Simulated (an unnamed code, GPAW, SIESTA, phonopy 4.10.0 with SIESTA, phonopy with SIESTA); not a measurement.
# K3Ru (Fm-3m): frozen phonons in the unit cell, part 2 of 2

Wanted: relaxed cell and Γ modes of K3Ru (Fm-3m), from more than one program.

unnamed code; DFT LDA, scalar-relativistic, plane waves, PAW (first level; the others are named where they enter).

So far. Step 4 (Relaxing the cell and atoms): Little changed from the start: no atom moved by 0.005 Å and no cell edge by 0.1 %. Step 5 (Tight relaxation): The pressure is down to 4.9e-5 GPa, small enough for phonons. The relaxed cell has a = 7.815 Å (conventional setting).

The structure was built from a prototype and need not be the compound's stable phase.

### Step 6. Linear response in the unnamed code

Linear response needs no supercell and no finite shift, so it serves as the reference.

Input file input.yaml:

```yaml
crystal:
  lattice:
    - [-3.9075479543, 0.0, 3.9075479543]
    - [0.0, 3.9075479543, 3.9075479543]
    - [-3.9075479543, 3.9075479543, 0.0]
  atoms:
    - { symbol: Ru, position: [0.0, 0.0, 0.0] }
    - { symbol: K, position: [0.5, 0.5, 0.5] }
    - { symbol: K, position: [0.75, 0.75, 0.75] }
    - { symbol: K, position: [0.25, 0.25, 0.25] }
kpoints:
  mp_grid: { grid: [10, 10, 10] }
hamiltonian:
  xc: lda
scf:
  occupations: { method: fermi_dirac, width: 0.1 }
output:
  eigenvalues: true
phonons:
  method: dfpt
```

Started as:

```sh
$ dft run input.yaml --threads 2 --pin off --max-ram 5120MiB --backend cpu --events-out ev --progress --plain --runs-dir out
```

Numbers of over 12 decimals in the logs are rounded to 6 here.

What it wrote:

```text
zone centre: on kpoints.mp_grid the ground state, and the responses unless they are solved on pairs of k-points, stand on 102 of the mesh's 1000 k-points, reduced under 8 symmetry operations, with k and −k counted as one. Each operation leaves every solved displacement unchanged or reverses it
[...]
Crystal: 4 atoms, lattice volume = 119.328 Å³
Basis set: ecut = 420 eV, 2277 PW (Γ), exchange–correlation on 80×80×80 points (8 copies of the dense FFT grid, shifted against one another)
Bands: 26, of which v1, the nominal top of the filled ones, is band 22 counted from 1 (21 counted from 0)
Symmetry: 48 space group operations
k-points: 102 of 1000 (irreducible under 8 space group operations, time reversal used)
[...]
SCF iter   1: F=—  HF=-10242.406776 eV  |F-HF|=—  |Δ(HF+E_count)|=         —  Δρ=7.70e-3  dr2=6.04e-2  ethr=1.77e-3  ⟨swp⟩=5.6  Hψ=11106  notcnv=0
[...]
SCF iter  11: F=-10242.396470 eV  HF=-10242.396470 eV  |F-HF|=3.64e-12  |Δ(HF+E_count)|=  2.55e-11  Δρ=4.03e-8  dr2=2.61e-12  ethr=1.00e-12  ⟨swp⟩=4.1  Hψ=11697  notcnv=0
SCF 1 converged in 11 iterations: F = -10242.396470 eV  dr2 = 2.61e-12
[...]
DFPT response loops at Γ: preconditioner auto → Kerker (q_TF=auto, 2.302 Å⁻¹) (partly filled bands, converged f_vac=0.000); β = 1.00, the filter's whole step (`scf.mixing.beta` (0.50) is not read by the response loops under this deck's `scf.mixing.preconditioner`; to damp them name `kerker` or `kerker_dos`, under which they read `scf.mixing.beta`, and type it under 1.00, their step now; both keys bind the ground state too); Broyden in place of MSR1
SCF converged after 11 iterations
Free energy (F): -10242.396470 eV
[...]
Internal energy: -10242.102539 eV  (E = F + TS)
E sigma→0 (E₀):  -10242.249505 eV
Entropy (-TS):   -0.293930 eV (-73.483 meV/atom)
Fermi energy:    6.733802 eV
[...]
--- Band table (eV; the first three rows and the last of 102) ---
  k-point 0: bands = [... 18 lower, 6.2245, 6.5569, 6.5569, 6.5569, 9.0079, 9.0079, 9.0079, 10.2943]
  k-point 1: bands = [... 18 lower, 6.2498, 6.5382, 6.5601, 6.5601, 8.7895, 8.9607, 8.9607, 10.3829]
  k-point 2: bands = [... 18 lower, 6.3164, 6.4955, 6.5701, 6.5701, 8.2642, 8.8586, 8.8586, 10.5720]
  k-point 101: bands = [... 18 lower, 6.0904, 6.5865, 6.6514, 6.6514, 6.8770, 9.3657, 9.3657, 9.5628]
--- Phonons (Γ-DFPT): 3 representative perturbations + reference, on 102 of 1000 k-points (Σ response iterations 10) ---
  k mesh reduced under 8 symmetry operations, with k and −k counted as one. Each operation leaves every solved displacement unchanged or reverses it
  ASR residual: 2.122e-4 → 0.000e0 eV/Å²; symmetrization residual: 1.540e-5 eV/Å²
  ASR residual per site (eV/Å²): 2.12e-4 1.17e-5 2.85e-5 2.85e-5
  Γ frequencies (cm⁻¹): 0.00 0.00 0.00 60.93 60.93 60.93 116.25 116.25 116.25 116.26 116.26 116.26
  non-analytic LO–TO correction: not included (Born effective charges unavailable; polar crystals: no LO–TO splitting at Γ)
```

The job ended after 48 s (2 threads of Intel Xeon Platinum 8488C (Sapphire Rapids), shared host; peak memory 1.3 GiB).

Numbers from this step:

* sum-rule residual before enforcement: 2.12e-4 eV/Å²
* highest optical zone-centre mode (no LO-TO term): 116.3 cm⁻¹
* lowest optical zone-centre mode: 60.93 cm⁻¹

No LO-TO term; unit eigenvectors of the mass-weighted matrix. Modes at Γ, with each element's share of the kinetic energy:

```csv
mode,frequency (cm⁻¹),Ru %,K %
1,0.0,46,54
2,0.0,46,54
3,0.0,46,54
4,60.9,49,51
5,60.9,49,51
6,60.9,49,51
7,116.2,0,100
8,116.2,0,100
9,116.2,0,100
10,116.3,5,95
11,116.3,5,95
12,116.3,5,95
```

Displacements in mode 6 (60.9 cm⁻¹), the largest set to 1:
```
Ru1  0.00 -0.09  0.69
K2   0.00  0.13 -1.00
K3   0.00  0.05 -0.39
K4   0.00  0.05 -0.39
```

Displacements in mode 8 (116.2 cm⁻¹), the largest set to 1:
```
Ru1  0.00  0.00  0.00
K2   0.00  0.00  0.00
K3   0.26  0.17  1.00
K4  -0.26 -0.17 -1.00
```

The lowest optical mode at Γ lies at 61 cm⁻¹.

### Step 7. Displaced cells, GPAW LDA szp(dzp)

At the zone centre all cells move alike, so single atoms of the unit cell are moved, by 0.01 Å along the few directions that symmetry leaves unlike. Atomic orbitals (szp(dzp)) on a grid make a smaller and less complete basis than plane waves.

This step: DFT LDA, scalar-relativistic, numerical atomic orbitals (szp(dzp)), GPAW PAW setups (GPAW 26.7.0).

Input file forces.py:

```python
import os
import numpy as np
from ase.io import read, write
from gpaw import GPAW, FermiDirac
from glob import glob
from ase.parallel import parprint, world

def calculator(label):
    return GPAW(mode='lcao', basis='szp(dzp)', h=0.14, xc='LDA', kpts={'size': (10, 10, 10), 'gamma': True},
                occupations=FermiDirac(0.1), convergence={'density': 1e-7}, maxiter=200, txt=label + '.txt')

forces = []
for name in sorted(glob('POSCAR-*')):
    atoms = read(name, format='vasp')
    atoms.calc = calculator(name.replace('POSCAR', 'disp'))
    forces.append(atoms.get_forces())
    parprint(name, 'energy', round(atoms.get_potential_energy(), 6), 'eV  largest force', round(float(abs(forces[-1]).max()), 5), 'eV/A', flush=True)
if world.rank == 0:
    np.save('forces.npy', np.array(forces))
```

Input file POSCAR:

```
Ru K 
 1.0000000000000000
    -3.9075479542534612   -0.0000000000000000    3.9075479542534612
     0.0000000000000000    3.9075479542534612    3.9075479542534612
    -3.9075479542534612    3.9075479542534612   -0.0000000000000000
 Ru  K  
   1   3
Direct
 -0.0000000000000000  0.0000000000000000  0.0000000000000000
  0.5000000000000000  0.5000000000000000  0.5000000000000000
  0.7500000000000000  0.7500000000000000  0.7500000000000000
  0.2500000000000000  0.2500000000000000  0.2500000000000000
```

Input file displace.py:

```python
import phonopy
from phonopy.interface.calculator import read_crystal_structure, write_supercells_with_displacements

cell, info = read_crystal_structure('POSCAR', interface_mode='vasp')
ph = phonopy.Phonopy(cell, supercell_matrix=[1, 1, 1], primitive_matrix='P')
ph.generate_displacements(distance=0.01)
write_supercells_with_displacements('vasp', ph.supercell, ph.supercells_with_displacements)
ph.save('phonopy_disp.yaml')
print(len(ph.supercells_with_displacements), 'displaced supercells of', len(ph.supercell), 'atoms')
```

Started as:

```sh
$ python displace.py
$ mpirun -n 2 gpaw python forces.py
```

What it wrote:

```text

```

The run was cut off at its time limit.

The time allotted to this level ran out, so this level gives no phonons.

### Step 8. Forces on displaced atoms, SIESTA LDA TZP

Strictly confined atomic orbitals (TZP) keep the basis small; forces then carry an error of the basis and a ripple from the real-space grid.

This step: DFT LDA, numerical atomic orbitals (TZP), PseudoDojo norm-conserving pseudopotentials converted to PSML (SIESTA 5.4.2).

Input file forces.py:

```python
import os
import numpy as np
from ase.io import read, write
from ase.units import Rydberg
from ase.calculators.siesta import Siesta
from ase.calculators.siesta.parameters import Species
from glob import glob

def calculator(label):
    return Siesta(label='siesta', directory=label, command='mpirun -n 2 siesta < PREFIX.fdf > PREFIX.out', xc='PW92', basis_set='TZP',
                  energy_shift=0.005 * Rydberg, mesh_cutoff=800 * Rydberg, spin='non-polarized', pseudo_path=os.path.abspath('pseudo'), symlink_pseudos=True,
                  species=[Species(symbol=e, basis_set='TZP', pseudopotential=e + '.psml') for e in ['Ru', 'K']],
                  fdf_arguments={'kgrid.MonkhorstPack': ['10 0 0 0.0', '0 10 0 0.0', '0 0 10 0.0'], 'SCF.DM.Tolerance': 1e-6, 'MaxSCFIterations': 200, 'SCF.MustConverge': True,
                                 'ElectronicTemperature': '0.1 eV', 'SCF.Mixer.Weight': 0.2, 'SCF.Mixer.History': 8, 'Diag.ParallelOverK': True,
                                 'Grid.CellSampling': ['0.5 0.5 0.0', '0.5 0.0 0.5', '0.0 0.5 0.5']})

forces = []
for name in sorted(glob('POSCAR-*')):
    atoms = read(name, format='vasp')
    atoms.calc = calculator(name.replace('POSCAR', 'disp'))
    forces.append(atoms.get_forces())
    print(name, 'energy', round(atoms.get_potential_energy(), 6), 'eV  largest force', round(float(abs(forces[-1]).max()), 5), 'eV/A', flush=True)
np.save('forces.npy', np.array(forces))
```

POSCAR is that of step 7.

displace.py is that of step 7.

Started as:

```sh
$ python displace.py
$ python forces.py
```

What it wrote:

```text
POSCAR-001 energy -5186.707138 eV  largest force 0.01593 eV/A
POSCAR-002 energy -5186.70715 eV  largest force 0.01441 eV/A
POSCAR-003 energy -5186.707137 eV  largest force 0.01655 eV/A
```

Worked out from the results:

```yaml
net_force_left_over_by_displaced_cell: 4.60e-4, 2.00e-5, 6.00e-5 eV/Å
```

The largest force components lie between 0.014 and 0.017 eV/Å.

### Step 9. From forces to phonons, SIESTA LDA TZP

Forces over shifts give the constants, symmetry fills in the rest, and the drift of the forces is removed so that the acoustic modes vanish at Γ.

Input file phonons.py:

```python
import numpy as np
import phonopy

ph = phonopy.load('phonopy_disp.yaml', produce_fc=False, is_nac=False)
f = np.load('forces.npy')
ph.forces = f - f.mean(axis=1, keepdims=True)
ph.produce_force_constants()
ph.symmetrize_force_constants()
ph.run_qpoints([[0, 0, 0]])
print('THz', np.round(ph.qpoints.frequencies[0], 3))
ph.set_irreps([0, 0, 0], degeneracy_tolerance=0.05)
ph.show_irreps()
```

Started as:

```sh
$ python phonons.py
```

What it wrote:

```text
THz [-0.    -0.     0.     3.015  3.015  3.015  4.188  4.188  4.188  4.561
  4.561  4.561]

-------------------------------
  Irreducible representations
-------------------------------
q-point: [0. 0. 0.]
Point group: m-3m
Point group at q-point: m-3m

Original rotation matrices:

     1         2         3         4         5         6
 --------  --------  --------  --------  --------  --------
  1  0  0  -1  0  0   1  1  1  -1 -1 -1   0  1  0   0 -1  0
  0  1  0   0 -1  0   0  0 -1   0  0  1   1  0  0  -1  0  0
  0  0  1   0  0 -1  -1  0  0   1  0  0  -1 -1 -1   1  1  1

     7         8         9        10        11        12
 --------  --------  --------  --------  --------  --------
  0  0 -1   0  0  1   0  0  1   0  0 -1  -1  0  0   1  0  0
  1  1  1  -1 -1 -1  -1 -1 -1   1  1  1   0 -1  0   0  1  0
  0 -1  0   0  1  0   1  0  0  -1  0  0   1  1  1  -1 -1 -1

    13        14        15        16        17        18
 --------  --------  --------  --------  --------  --------
 -1 -1 -1   1  1  1   0 -1  0   0  1  0   0  0  1   0  0 -1
  0  0  1   0  0 -1  -1  0  0   1  0  0   0  1  0   0 -1  0
  0  1  0   0 -1  0   0  0 -1   0  0  1  -1 -1 -1   1  1  1

    19        20        21        22        23        24
 --------  --------  --------  --------  --------  --------
 -1  0  0   1  0  0  -1 -1 -1   1  1  1   0 -1  0   0  1  0
  0  0 -1   0  0  1   1  0  0  -1  0  0   1  1  1  -1 -1 -1
  0 -1  0   0  1  0   0  0  1   0  0 -1  -1  0  0   1  0  0

    25        26        27        28        29        30
 --------  --------  --------  --------  --------  --------
  1  0  0  -1  0  0   1  1  1  -1 -1 -1   0  1  0   0 -1  0
 -1 -1 -1   1  1  1   0 -1  0   0  1  0   0  0  1   0  0 -1
  0  1  0   0 -1  0   0  0 -1   0  0  1   1  0  0  -1  0  0

    31        32        33        34        35        36
 --------  --------  --------  --------  --------  --------
  0  0 -1   0  0  1  -1 -1 -1   1  1  1   0 -1  0   0  1  0
[...]
37        38        39        40        41        42
 --------  --------  --------  --------  --------  --------
[...]
43        44        45        46        47        48
 --------  --------  --------  --------  --------  --------
[...]
Transformation matrix:

-0.500  0.000 -0.500
 0.000  0.500  0.500
 0.500  0.500  0.000

Rotation matrices after transformation matrix:

     E         i        C4        S4       C4^2       sgh
 --------  --------  --------  --------  --------  --------
[...]
C4        S4       C4^2       sgh       C2        sgd
 --------  --------  --------  --------  --------  --------
[...]
C4^2       sgh       C2        sgd       C3        S6
 --------  --------  --------  --------  --------  --------
[...]
C2        sgd       C3        S6        C4        S4
 --------  --------  --------  --------  --------  --------
[...]
C3        S6        C2        sgd       C3        S6
 --------  --------  --------  --------  --------  --------
[...]
C4        S4        C3        S6        C4        S4
 --------  --------  --------  --------  --------  --------
[...]
0  1  0   0 -1  0   0  0  1   0  0 -1   0  0  1   0  0 -1
  1  0  0  -1  0  0   1  0  0  -1  0  0   0 -1  0   0  1  0

    C3        S6        C2        sgd       C3        S6
 --------  --------  --------  --------  --------  --------
  0 -1  0   0  1  0  -1  0  0   1  0  0   0 -1  0   0  1  0
  0  0  1   0  0 -1   0  0  1   0  0 -1   0  0 -1   0  0  1
 -1  0  0   1  0  0   0  1  0   0 -1  0   1  0  0  -1  0  0

    C2        sgd       C3        S6        C4        S4
 --------  --------  --------  --------  --------  --------
 -1  0  0   1  0  0   0  1  0   0 -1  0   1  0  0  -1  0  0
  0  0 -1   0  0  1   0  0 -1   0  0  1   0  0 -1   0  0  1
  0 -1  0   0  1  0  -1  0  0   1  0  0   0  1  0   0 -1  0

Character table:

  1 (  -0.000): T1u
    ( 3,   0.0) ( 3, 180.0) ( 1,   0.0) ( 1, 180.0) ( 1, 180.0) ( 1,   0.0)
    ( 1,   0.0) ( 1, 180.0) ( 1, 180.0) ( 1,   0.0) ( 1, 180.0) ( 1,   0.0)
    ( 1, 180.0) ( 1,   0.0) ( 1, 180.0) ( 1,   0.0) ( 0,   0.0) ( 0,   0.0)
    ( 1, 180.0) ( 1,   0.0) ( 0,   0.0) ( 0,   0.0) ( 1,   0.0) ( 1, 180.0)
    ( 0,   0.0) ( 0,   0.0) ( 1, 180.0) ( 1,   0.0) ( 0,   0.0) ( 0,   0.0)
    ( 1,   0.0) ( 1, 180.0) ( 0,   0.0) ( 0,   0.0) ( 1,   0.0) ( 1, 180.0)
    ( 0,   0.0) ( 0,   0.0) ( 1, 180.0) ( 1,   0.0) ( 0,   0.0) ( 0,   0.0)
    ( 1, 180.0) ( 1,   0.0) ( 0,   0.0) ( 0,   0.0) ( 1,   0.0) ( 1, 180.0)

  4 (   3.015): T1u
    ( 3,   0.0) ( 3, 180.0) ( 1,   0.0) ( 1, 180.0) ( 1, 180.0) ( 1,   0.0)
    ( 1,   0.0) ( 1, 180.0) ( 1, 180.0) ( 1,   0.0) ( 1, 180.0) ( 1,   0.0)
    ( 1, 180.0) ( 1,   0.0) ( 1, 180.0) ( 1,   0.0) ( 0,   0.0) ( 0,   0.0)
    ( 1, 180.0) ( 1,   0.0) ( 0,   0.0) ( 0,   0.0) ( 1,   0.0) ( 1, 180.0)
    ( 0,   0.0) ( 0,   0.0) ( 1, 180.0) ( 1,   0.0) ( 0,   0.0) ( 0,   0.0)
    ( 1,   0.0) ( 1, 180.0) ( 0,   0.0) ( 0,   0.0) ( 1,   0.0) ( 1, 180.0)
    ( 0,   0.0) ( 0,   0.0) ( 1, 180.0) ( 1,   0.0) ( 0,   0.0) ( 0,   0.0)
    ( 1, 180.0) ( 1,   0.0) ( 0,   0.0) ( 0,   0.0) ( 1,   0.0) ( 1, 180.0)

  7 (   4.188): T2g
[...]
10 (   4.561): T1u
    ( 3,   0.0) ( 3, 180.0) ( 1,   0.0) ( 1, 180.0) ( 1, 180.0) ( 1,   0.0)
    ( 1,   0.0) ( 1, 180.0) ( 1, 180.0) ( 1,   0.0) ( 1, 180.0) ( 1,   0.0)
    ( 1, 180.0) ( 1,   0.0) ( 1, 180.0) ( 1,   0.0) ( 0,   0.0) ( 0,   0.0)
    ( 1, 180.0) ( 1,   0.0) ( 0,   0.0) ( 0,   0.0) ( 1,   0.0) ( 1, 180.0)
    ( 0,   0.0) ( 0,   0.0) ( 1, 180.0) ( 1,   0.0) ( 0,   0.0) ( 0,   0.0)
    ( 1,   0.0) ( 1, 180.0) ( 0,   0.0) ( 0,   0.0) ( 1,   0.0) ( 1, 180.0)
    ( 0,   0.0) ( 0,   0.0) ( 1, 180.0) ( 1,   0.0) ( 0,   0.0) ( 0,   0.0)
    ( 1, 180.0) ( 1,   0.0) ( 0,   0.0) ( 0,   0.0) ( 1,   0.0) ( 1, 180.0)
```

Numbers from this step:

| Property | Result |
| --- | --- |
| highest optical zone-centre mode (no LO-TO term) | 152.1 cm⁻¹ |
| lowest optical zone-centre mode | 100.6 cm⁻¹ |

No LO-TO term; unit eigenvectors of the mass-weighted matrix. The modes at Γ (shares of kinetic energy by element, %):

```csv
mode,frequency (cm⁻¹),symmetry,Ru %,K %
1,0.0,T1u,46,54
2,0.0,T1u,46,54
3,0.0,T1u,46,54
4,100.6,T1u,49,51
5,100.6,T1u,49,51
6,100.6,T1u,49,51
7,139.7,T2g,0,100
8,139.7,T2g,0,100
9,139.7,T2g,0,100
10,152.1,T1u,4,96
11,152.1,T1u,4,96
12,152.1,T1u,4,96
```

Displacements in mode 5 (100.6 cm⁻¹), the largest set to 1:
```
Ru1  0.00  0.72  0.38
K2   0.00 -1.00 -0.52
K3   0.00 -0.43 -0.23
K4   0.00 -0.43 -0.23
```

Displacements in mode 8 (139.7 cm⁻¹), the largest set to 1:
```
Ru1  0.00  0.00  0.00
K2   0.00  0.00  0.00
K3   0.04 -1.00 -0.67
K4  -0.04  1.00  0.67
```

The highest optical mode goes from 116 cm⁻¹ in the first level to 152 cm⁻¹ in the same cell.

### Step 10. The two compared: unnamed-code LDA and SIESTA LDA TZP

Modes are matched by rank at each shared wavevector, so modes of unlike symmetry can be paired where their order differs.

Numbers from this step:

| Property | Result |
| --- | --- |
| root-mean-square difference | 33.7 cm⁻¹ |
| largest difference | 39.63 cm⁻¹ |

Mode numbers are those of the first run; the acoustic modes at Γ are left out. Frequencies side by side, by row:

```csv
q (reciprocal lattice),mode,unnamed-code LDA (cm⁻¹),SIESTA LDA TZP (cm⁻¹)
0 0 0,4,60.93,100.6
0 0 0,5,60.93,100.6
0 0 0,6,60.93,100.6
0 0 0,7,116.2,139.7
0 0 0,8,116.2,139.7
0 0 0,9,116.2,139.7
0 0 0,10,116.3,152.1
0 0 0,11,116.3,152.1
0 0 0,12,116.3,152.1
```

The largest difference on the solved modes is 39.6 cm⁻¹, 34 % of the first level's highest frequency, between 61 and 101 cm⁻¹ as paired by rank. With one functional a miss of this size is no scatter between programs: it points to the atomic-orbital basis or the pseudopotentials of the second run.

### Step 11. All levels side by side

Results are set side by side.

Optical modes at the zone centre, no LO-TO term. Levels:

```csv
level,volume (Å³/atom),highest (cm⁻¹),median (cm⁻¹),lowest optical (cm⁻¹),imaginary modes,CPU time (s)
unnamed-code LDA,29.83,116.3,116.2,60.9,0,92.6
SIESTA LDA TZP,29.83,152.1,139.7,100.6,0,-
```

The highest mode spans 116.3 to 152.1 cm⁻¹ over the rows.

### Step 12. Results

```json
{"space group after relaxation": "Fm-3m", "volume per atom": "29.8 Å³", "highest and lowest optical mode, unnamed-code LDA": "116 and 61 cm⁻¹", "highest and lowest optical mode, SIESTA LDA TZP": "152 and 101 cm⁻¹", "highest optical zone-centre mode (no LO-TO term) (first level)": "116.3 cm⁻¹"}
```

With unnamed-code LDA the optical modes of K3Ru at the zone centre run from 61 to 116 cm⁻¹, so it is stable at Γ. In the first level's cell, SIESTA LDA TZP misses unnamed-code LDA by 29 % of its highest frequency (root mean square). Where modes are paired by rank, a crossing of modes can hide larger changes than these shares show. No phonons were obtained from GPAW LDA szp(dzp). No row of the table has an imaginary mode at the zone centre; other wavevectors were not solved. These are harmonic frequencies at zero temperature: anharmonic shifts and linewidths and thermal expansion are left out. In a metal the frequencies hang on the k mesh and the smearing, most of all near Kohn anomalies. The runs are without spin polarisation, although the cell has an odd electron count or an open d or f shell, so a magnetic state was not tested. The structure is a hypothetical one, built on a prototype. The electrons are smeared by 0.1 eV in the forces, which acts like an electron temperature; in a metal or semimetal, modes can move by several per cent with it and with the k mesh.

[Host names and launcher messages were left out of these logs when they were recorded.]

[Logs are printed without paths, hosts, clocks, repeated set-up lines and the standing remarks that a program may print on its own settings, such as how far it seeks lower states.]

[Hosts, paths, dates, database ids (printed as entryN), source tags and the programs' standing remarks are cut or masked in the printed files.]
